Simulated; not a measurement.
## Y2C monolayer: heat capacity C_V against temperature, fitted and tested on a withheld row

System: Y2C monolayer, 1 C and 2 Y in the cell. Cell as run: a = 3.549, b = 3.549, c = 28.600 Å, angles 90.0, 90.0, 120.0°, 3 atoms. From the study “Lattice dynamics of Y2C monolayer”.

Method: DFT PBE, scalar-relativistic, plane waves, PAW. Settings shared by all rows: cutoff 420 eV, 18×18×1 k-mesh, 6×6×1 q-mesh, Methfessel-Paxton occupations, smearing width 0.15 eV. Values taken over the cell's volume include its vacuum. The program's warnings: eigensolver not converged and symmetry narrowed by fft grid. In a sheet or slab the interpolated bending branch near Γ is rough, since the rotational sum rule isn't imposed. A phonon run warned that its eigensolver left some bands unconverged in a pass. The starting cell was built on a prototype and not taken from a measurement. These are harmonic frequencies at zero temperature: anharmonic shifts, linewidths and thermal expansion are left out.

Harmonic thermodynamic functions per atom, from the density of states. Interpolated from a 6×6×1 q mesh.

Results; the value marked ? is withheld:

```
temperature (K)  heat capacity C_V (J/mol-atom/K)
              0                              0.00
            100                             13.11
            200                             19.71
            300                             22.21
            400                                 ?
            500                             23.86
            600                             24.17
            700                             24.37
            800                             24.50
            900                             24.58
           1000                             24.65
```

Q: What heat capacity C_V should the row at temperature = 400 K hold? Fit a suitable law to the other rows.

**Law.** At high temperature the harmonic heat capacity approaches 3R as C_V = 3R (1 − Θ²/20T² + b/T⁴), a parabola in 1/T², with Θ the second-moment Debye temperature. Only rows above 0.85 × 3R are used. In symbols, C_V = c0 + c1 w + c2 w², w = 10⁴/T², with heat capacity C_V in J/mol-atom/K.

**Fit.** Least squares on 7 rows gives c0 = 24.9242, c1 = -27.8818 and c2 = 31.0862.

```
temperature (K)         w  computed     fit  computed − fit
            300   0.11111     22.21  22.210           0.000
            500      0.04     23.86  23.859           0.001
            600  0.027778     24.17  24.174          -0.004
            700  0.020408     24.37  24.368           0.002
            800  0.015625     24.50  24.496           0.004
            900  0.012346     24.58  24.585          -0.005
           1000      0.01     24.65  24.648           0.002
```

The intercept, 24.92, stands against 3R = 24.94 J/(mol K). From the linear term, Θ = √(−20 × 10⁴ c1 / c0) = 473 K.

**Prediction.** At temperature = 400 K, w = 0.0625, so the law predicts 23.303 J/mol-atom/K. The computed value is 23.30 J/mol-atom/K, within one unit of its last digit of the prediction. The row lies between fitted rows, so this is an interpolation. The miss is of the size of the rounding of the printed values.

Measured cost: 11 min on 8 threads of Arm Neoverse V2, shared host (DFPT phonons, PBE, Y2C, 3 atoms, k-mesh 18×18×1, cutoff 420 eV, q-mesh 6×6×1).

[Logs are printed without paths, hosts, clocks, repeated set-up lines and the standing remarks that a program may print on its own settings, such as how far it seeks lower states.]

[Hosts, paths, dates, database ids (printed as entryN), source tags and the programs' standing remarks are cut or masked in the printed files.]
